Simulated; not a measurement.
# Metal on semiconductor: SiC/AlN/TiB2, part 2 of 5

Wanted: barrier heights, local density of states and T(E) for SiC/AlN/TiB2. The semiconductor is SiC zinc blende(111), undoped, with its far face capped by hydrogen, and the metal is TiB2 AlB2(0001), with AlN wurtzite(0001) between them (whole bilayers). After relaxation the nearest pair at the metal is Ti–Al at 2.93 Å, at a slant. The common net has a side of 3.097 Å, which strains the semiconductor by +0.0 %, the layer between by -1.1 % and the metal by +2.2 %, against typed lattice constants near PBE's. The first steps treat the bulk crystals alone.

PBE DFT, plane waves, PAW files (the session's first sound run).

So far. Step 2 (Layer spacing of the electrode, 6 atoms, electrode SiC …): Little changed from the start: no atom moved by 0.005 Å and no cell edge by 0.1 %.

## 4. Relaxation

System of this step: SiC/AlN/TiB2. The cell holds 22 atoms: 3 C, 3 Si, 4 N, 4 Al, 3 Ti, 4 B and 1 H. Its edges and angles: a = 3.097 Å, b = 3.097 Å, c = 40.334 Å, α = 90.0°, β = 90.0°, γ = 120.0°. Vacuum lies along c.

The bonds at the contact set its dipole, and with it the barrier heights, so the interface is relaxed first in a short slab. The dipole correction removes the field between the unlike outer faces.

The input, input.yaml:

```yaml
crystal:
  lattice:
    - [3.097, 0.0, 0.0]
    - [-1.5485, 2.6820806755, 0.0]
    - [0.0, 0.0, 40.3344075694]
  atoms:
    - { symbol: C, position: [0.0, 0.0, 0.1983418248] }
    - { symbol: Si, position: [0.33333333, 0.66666667, 0.2140162038] }
    - { symbol: C, position: [0.33333333, 0.66666667, 0.2610393409] }
    - { symbol: Si, position: [0.66666667, 0.33333333, 0.2767137199] }
    - { symbol: C, position: [0.66666667, 0.33333333, 0.3237368569] }
    - { symbol: Si, position: [0.0, 0.0, 0.339411236] }
    - { symbol: "N", position: [0.0, 0.0, 0.3857736375] }
    - { symbol: Al, position: [0.33333333, 0.66666667, 0.400568245] }
    - { symbol: "N", position: [0.33333333, 0.66666667, 0.4484626525] }
    - { symbol: Al, position: [0.0, 0.0, 0.46325726] }
    - { symbol: "N", position: [0.0, 0.0, 0.5111516675] }
    - { symbol: Al, position: [0.33333333, 0.66666667, 0.5259462751] }
    - { symbol: "N", position: [0.33333333, 0.66666667, 0.5738406825] }
    - { symbol: Al, position: [0.0, 0.0, 0.5886352901] }
    - { symbol: Ti, position: [0.33333333, 0.66666667, 0.6439762117] }
    - { symbol: B, position: [0.66666667, 0.33333333, 0.6833967026] }
    - { symbol: B, position: [0.0, 0.0, 0.6833967026] }
    - { symbol: Ti, position: [0.33333333, 0.66666667, 0.7228171935] }
    - { symbol: B, position: [0.66666667, 0.33333333, 0.7622376843] }
    - { symbol: B, position: [0.0, 0.0, 0.7622376843] }
    - { symbol: Ti, position: [0.33333333, 0.66666667, 0.8016581752] }
    - { symbol: H, position: [0.0, 0.0, 0.1710698239] }
kpoints:
  mp_grid: { grid: [8, 8, 1] }
scf:
  occupations: { method: fermi_dirac, width: 0.1 }
  max_iter: 150
hamiltonian:
  xc: pbe
efield:
  axis: 3
  dipole_correction: true
relax:
  f_tol: 0.04
  max_steps: 60
output:
  forces: true
```

Command:

```sh
> dft run input.yaml --threads 4 --pin off --max-ram 16384MiB --backend cpu --events-out ev --progress --plain --runs-dir out
```

Numbers of over 12 decimals in the logs are rounded to 6 here.

The program printed:

```text
[...]
Crystal: 22 atoms, lattice volume = 335.034 Å³
Basis set: ecut = 420 eV, 6531 PW (Γ), exchange–correlation on 48×48×540 points (8 copies of the dense FFT grid, shifted against one another)
Bands: 75, of which v1, the nominal top of the filled ones, is band 53 counted from 1 (52 counted from 0)
Symmetry: 6 space group operations
[...]
k-points: 10 of 64 (time reversal used)
[...]
SCF iter   1: F=—  HF=-14501.888678 eV  |F-HF|=—  |Δ(HF+E_count)|=         —  Δρ=7.09e-3  dr2=1.08e1  ethr=1.77e-3  p=-0.055 e·Å  D=-2.97e-2 V/Å  ΔV_dip=1.20 eV  dr2_dipole=8.03e0  V_vac-E_F(+/−)=4.58/3.37 eV  ⟨swp⟩=12.0  Hψ=4823  notcnv=0  defer=26
efield: sawtooth ramp at fractional position 0.9364 (placed from the atoms, in the widest stretch of the axis that holds none; the zero of the levels goes with the place), width 0.1000; the density the first Hamiltonian is built on has a dipole p = -0.055 e·Å; the dipole correction subtracts the counter field D = -2.97e-2 V/Å, which shifts the + side's vacuum level by +1.20 eV against the − side's; the planar-averaged density in the ramp window peaks in size at 7.7e-5 e/Å³
[...]
SCF iter   2: F=—  HF=-15424.416603 eV  |F-HF|=—  |Δ(HF+E_count)|=    9.23e2  Δρ=3.94e-1  dr2=1.00e5  ethr=1.77e-3  p=-1.803 e·Å  D=-9.74e-1 V/Å  ΔV_dip=39.27 eV  dr2_dipole=1.22e5  V_vac-E_F(+/−)=29.48/-9.79 eV  ⟨swp⟩=37.7  Hψ=18944  notcnv=0  defer=90  recentre
[...]
SCF iter  16: F=-14501.392866 eV  HF=-14501.392897 eV  |F-HF|=3.08e-5  |Δ(HF+E_count)|=   9.49e-6  Δρ=3.32e-5  dr2=3.61e-5  ethr=3.81e-8  p=-0.110 e·Å  D=-5.95e-2 V/Å  ΔV_dip=2.40 eV  dr2_dipole=2.80e-7  V_vac-E_F(+/−)=4.61/2.21 eV  ⟨swp⟩=4.0  Hψ=2938  notcnv=0
WARN: efield: at this solve's end the planar-averaged density reaches 6.78e-5 e/Å³ inside the ramp window [0.9116, 0.0612] (bound 1e-5 e/Å³); the window's nearer edge stands 4.43 Å from this solve's nearest atom along the axis. Its work functions, free energy, forces, stress, dipole, levels and responses can be off, and this figure does not tell by how much. A short vacuum, a low `basis.ecutwfc` or `basis.ecutrho_ratio` and negative occupations (`scf.occupations.method`) can put density there. See the manual's quickstart, § The vacuum guard
SCF 1 converged in 16 iterations: F = -14501.392866 eV  dr2 = 3.61e-5
[...]
relax step   1: F+E_penalty+E_count = -14501.39286644 eV  Δ(F+E_penalty+E_count) = +0.000e0 eV  max|allowed force component| = 1.153e0 eV/Å  Δτ_max = 0.0000 Å  (16 SCF iters, dr2 threshold 4.00e-5 eV, accepted)
[...]
SCF iter   1: F=—  HF=-14501.642654 eV  |F-HF|=—  |Δ(HF+E_count)|=         —  Δρ=6.63e-3  dr2=6.02e-1  ethr=5.71e-4  p=-0.110 e·Å  D=-5.95e-2 V/Å  ΔV_dip=2.40 eV  dr2_dipole=7.80e-2  V_vac-E_F(+/−)=4.67/2.27 eV  ⟨swp⟩=1.3  Hψ=2702  notcnv=0  defer=42
efield: sawtooth ramp at fractional position 0.9364 (handed on by an earlier solve), width 0.1000; the density the first Hamiltonian is built on has a dipole p = -0.110 e·Å; the dipole correction subtracts the counter field D = -5.95e-2 V/Å, which shifts the + side's vacuum level by +2.40 eV against the − side's; the planar-averaged density in the ramp window peaks in size at 6.2e-5 e/Å³
[...]
SCF iter   2: F=—  HF=-14501.635613 eV  |F-HF|=—  |Δ(HF+E_count)|=   7.04e-3  Δρ=4.35e-3  dr2=2.62e-1  ethr=5.71e-4  p=-0.162 e·Å  D=-8.75e-2 V/Å  ΔV_dip=3.53 eV  dr2_dipole=9.77e-3  V_vac-E_F(+/−)=4.57/1.04 eV  ⟨swp⟩=6.2  Hψ=1721  notcnv=0  defer=55
[...]
SCF iter   6: F=-14501.578902 eV  HF=-14501.578938 eV  |F-HF|=3.67e-5  |Δ(HF+E_count)|=   3.71e-5  Δρ=7.74e-5  dr2=4.54e-5  ethr=7.91e-8  p=-0.121 e·Å  D=-6.51e-2 V/Å  ΔV_dip=2.63 eV  dr2_dipole=8.42e-6  V_vac-E_F(+/−)=4.62/1.99 eV  ⟨swp⟩=3.7  Hψ=2833  notcnv=0
[...]
SCF 2 converged in 6 iterations: F = -14501.578902 eV  dr2 = 4.54e-5
relax step   2: F+E_penalty+E_count = -14501.57890160 eV  Δ(F+E_penalty+E_count) = -1.860e-1 eV  max|allowed force component| = 7.817e-1 eV/Å  Δτ_max = 0.0638 Å  (6 SCF iters, dr2 threshold 8.31e-5 eV, accepted)
[...]
SCF iter   7: F=-14501.648381 eV  HF=-14501.648392 eV  |F-HF|=1.08e-5  |Δ(HF+E_count)|=   2.79e-6  Δρ=2.48e-5  dr2=9.68e-6  ethr=3.64e-8  p=-0.124 e·Å  D=-6.68e-2 V/Å  ΔV_dip=2.69 eV  dr2_dipole=4.54e-6  V_vac-E_F(+/−)=4.63/1.93 eV  ⟨swp⟩=4.8  Hψ=2250  notcnv=0
[...]
SCF 3 converged in 7 iterations: F = -14501.648381 eV  dr2 = 9.68e-6
relax step   3: F+E_penalty+E_count = -14501.64838113 eV  Δ(F+E_penalty+E_count) = -6.948e-2 eV  max|allowed force component| = 4.249e-1 eV/Å  Δτ_max = 0.0792 Å  (7 SCF iters, dr2 threshold 3.82e-5 eV, accepted)
[...]
relax step   4: F+E_penalty+E_count = -14501.65759639 eV  Δ(F+E_penalty+E_count) = -9.215e-3 eV  max|allowed force component| = 1.622e-1 eV/Å  Δτ_max = 0.0587 Å  (6 SCF iters, dr2 threshold 5.33e-5 eV, accepted)
[...]
relax step   5: F+E_penalty+E_count = -14501.65943907 eV  Δ(F+E_penalty+E_count) = -1.843e-3 eV  max|allowed force component| = 8.666e-2 eV/Å  Δτ_max = 0.0211 Å  (6 SCF iters, dr2 threshold 3.84e-6 eV, accepted)
SCF iter   1: F=—  HF=-14501.659228 eV  |F-HF|=—  |Δ(HF+E_count)|=         —  Δρ=2.44e-4  dr2=1.72e-3  ethr=2.95e-5  p=-0.123 e·Å  D=-6.64e-2 V/Å  ΔV_dip=2.68 eV  dr2_dipole=2.17e-4  V_vac-E_F(+/−)=4.63/1.95 eV  ⟨swp⟩=2.9  Hψ=1134  notcnv=0  defer=43
[...]
SCF iter   7: F=-14501.659667 eV  HF=-14501.659667 eV  |F-HF|=2.73e-8  |Δ(HF+E_count)|=   3.36e-8  Δρ=1.40e-6  dr2=3.95e-8  ethr=9.52e-11  p=-0.123 e·Å  D=-6.63e-2 V/Å  ΔV_dip=2.68 eV  dr2_dipole=1.37e-8  V_vac-E_F(+/−)=4.62/1.95 eV  ⟨swp⟩=4.9  Hψ=2273  notcnv=0
[...]
SCF 6 converged in 7 iterations: F = -14501.659667 eV  dr2 = 3.95e-8
relax step   6: F+E_penalty+E_count = -14501.65966739 eV  Δ(F+E_penalty+E_count) = -2.283e-4 eV  max|allowed force component| = 2.637e-2 eV/Å  Δτ_max = 0.0031 Å  (7 SCF iters, accepted)
NSCF: frozen V_eff on 10 k-points
the band table was solved once a step of the walk had ended and its energy, with any forces and stress, was formed, with the checks that follow a solve (4857 applications of the Hamiltonian). They found nothing against the state; the energy, forces and stress were not computed again (output.eigenvalues in the input reference)
SCF converged after 7 iterations
Free energy (F): -14501.659667 eV
[...]
Internal energy: -14501.515634 eV  (E = F + TS)
E sigma→0 (E₀):  -14501.587651 eV
Entropy (-TS):   -0.144033 eV (-6.547 meV/atom)
Fermi energy:    6.639934 eV
Dipole field:    D = -0.066466 V/Å  (p = -0.123062 e·Å, saw-weighted, corrected)
Work function:   Φ+ = 4.6237 eV (in doubt: plateau slope 1.1e-2 eV/Å)   Φ− = 1.9445 eV
Levels:          The Fermi level and band energies are counted from a zero that moves with the ramp; work functions are not
Vacuum region:   at the solve's end the planar-averaged density reaches 7.31e-5 e/Å³ inside the ramp window [0.9116, 0.0612] (bound 1e-5 e/Å³)
[...]
--- Forces (eV/Å), atoms counted from 1 ---
  atom   1  C     -0.00000000     0.00000000     0.00066930
  atom   2  Si     0.00000000    -0.00000000    -0.00067913
  atom   3  C     -0.00000000     0.00000000     0.00260278
  atom   4  Si     0.00000000    -0.00000000    -0.00290803
  atom   5  C     -0.00000000     0.00000000    -0.00140546
  atom   6  Si     0.00000000    -0.00000000     0.00661863
  atom   7  N     -0.00000000     0.00000000    -0.02514910
  atom   8  Al     0.00000000    -0.00000000     0.02636950
  atom   9  N     -0.00000000     0.00000000    -0.00143575
  atom  10  Al    -0.00000000     0.00000000    -0.01010841
  atom  11  N      0.00000000     0.00000000     0.02157663
  atom  12  Al     0.00000000    -0.00000000    -0.02029595
  atom  13  N      0.00000000    -0.00000000     0.00777764
  atom  14  Al    -0.00000000     0.00000000    -0.00214039
  atom  15  Ti    -0.00000000     0.00000000    -0.00179766
  atom  16  B     -0.00000000     0.00000000     0.00098770
  atom  17  B      0.00000000    -0.00000000     0.00130390
  atom  18  Ti     0.00000000     0.00000000    -0.00093548
  atom  19  B     -0.00000000     0.00000000    -0.00008902
  atom  20  B      0.00000000    -0.00000000    -0.00034893
  atom  21  Ti     0.00000000    -0.00000000    -0.00054543
  atom  22  H      0.00000000    -0.00000000    -0.00007677
  max |Σ_I F_I| component: 9.43e-6 eV/Å
--- Band table (eV; the first three rows and the last of 10) ---
  k-point 0: bands = [... 49 lower, 5.8014, 6.4166, 6.7424, 6.7424, 7.3644, 7.3644, 7.4121, 7.6474, ... 18 higher]
  k-point 1: bands = [... 49 lower, 5.7913, 6.2378, 6.6575, 6.8402, 7.2062, 7.5110, 7.5879, 7.6859, ... 18 higher]
  k-point 2: bands = [... 49 lower, 5.4261, 5.7166, 6.0612, 6.2307, 7.7261, 7.9268, 7.9389, 7.9687, ... 18 higher]
  k-point 9: bands = [... 49 lower, 4.8978, 5.6031, 6.2657, 6.7691, 6.8164, 8.0431, 8.2136, 8.4388, ... 18 higher]
--- Relaxed structure (6 steps of the walk, 6 accepted, 0 SCFs on fresh bases) ---
  F+E_penalty+E_count = -14501.65966739 eV   max|allowed force component| = 2.637e-2 eV/Å
  atoms:
    - { symbol: C, position: [1.8748074215042796e-17, -2.6073419467579836e-17, 0.198849] }
    - { symbol: Si, position: [0.333333, 0.666667, 0.213575] }
    - { symbol: C, position: [0.333333, 0.666667, 0.260643] }
    - { symbol: Si, position: [0.666667, 0.333333, 0.275935] }
    - { symbol: C, position: [0.666667, 0.333333, 0.323373] }
    - { symbol: Si, position: [1.7742144700542008e-17, -2.6073419467579845e-17, 0.337831] }
    - { symbol: N, position: [1.7090464671439295e-17, -2.6073419467579845e-17, 0.382841] }
    - { symbol: Al, position: [0.333333, 0.666667, 0.399491] }
    - { symbol: N, position: [0.333333, 0.666667, 0.445838] }
    - { symbol: Al, position: [1.8190113558716753e-17, -2.607341946757986e-17, 0.462607] }
    - { symbol: N, position: [1.744554782655294e-17, -2.6073419467579864e-17, 0.508956] }
    - { symbol: Al, position: [0.333333, 0.666667, 0.525711] }
    - { symbol: N, position: [0.333333, 0.666667, 0.572037] }
    - { symbol: Al, position: [1.8888260157290473e-17, -2.607341946757988e-17, 0.589433] }
    - { symbol: Ti, position: [0.333333, 0.666667, 0.647052] }
    - { symbol: B, position: [0.666667, 0.333333, 0.684673] }
    - { symbol: B, position: [1.922891321373414e-17, -2.607341946757987e-17, 0.684901] }
    - { symbol: Ti, position: [0.333333, 0.666667, 0.724906] }
    - { symbol: B, position: [0.666667, 0.333333, 0.764756] }
    - { symbol: B, position: [1.9731191257845903e-17, -2.607341946757991e-17, 0.764784] }
    - { symbol: Ti, position: [0.333333, 0.666667, 0.802062] }
    - { symbol: H, position: [1.8676557112553108e-17, -2.6073419467579833e-17, 0.171428] }
```

It took 41 s on 4 threads of Intel Xeon Platinum 8375C at 2.90GHz (Ice Lake), shared host; peak memory 1.1 GiB.

This run has no spin polarisation although its electron count is odd.

Relaxation path:

```
step  energy less that of the first step (eV)  largest force component (eV/Å)
   1                                   0.0000                          1.1530
   2                                  -0.1860                          0.7817
   3                                  -0.2555                          0.4249
   4                                  -0.2647                          0.1622
   5                                  -0.2666                          0.0867
   6                                  -0.2668                          0.0264
```

The run keeps the 6 symmetry operations that it works with, so distortions that break them were not tested.

The atoms that moved most (Å):

```
atom     dx     dy      dz  length
Ti15  0.000  0.000   0.124   0.124
  N7  0.000  0.000  -0.118   0.118
  N9  0.000  0.000  -0.106   0.106
 B20  0.000  0.000   0.103   0.103
 B19  0.000  0.000   0.102   0.102
 N11  0.000  0.000  -0.089   0.089
Ti18  0.000  0.000   0.084   0.084
 N13  0.000  0.000  -0.073   0.073
```

Numbers from this step:

| Quantity | Value |
| --- | --- |
| free energy | -14501.6597 eV |
| Fermi energy | 6.640 eV |

The largest force component on a free atom ends at 0.026 eV/Å. At one or more of this run's solves the program warned of density in the dipole ramp over its bound, where dipole, forces and levels can be off.

(Continued in part 3 of 5.)

[Logs are printed without paths, hosts, clocks, repeated set-up lines and the standing remarks that a program may print on its own settings, such as how far it seeks lower states.]

[Hosts, paths, dates, database ids (printed as entryN), source tags and the programs' standing remarks are cut or masked in the printed files.]
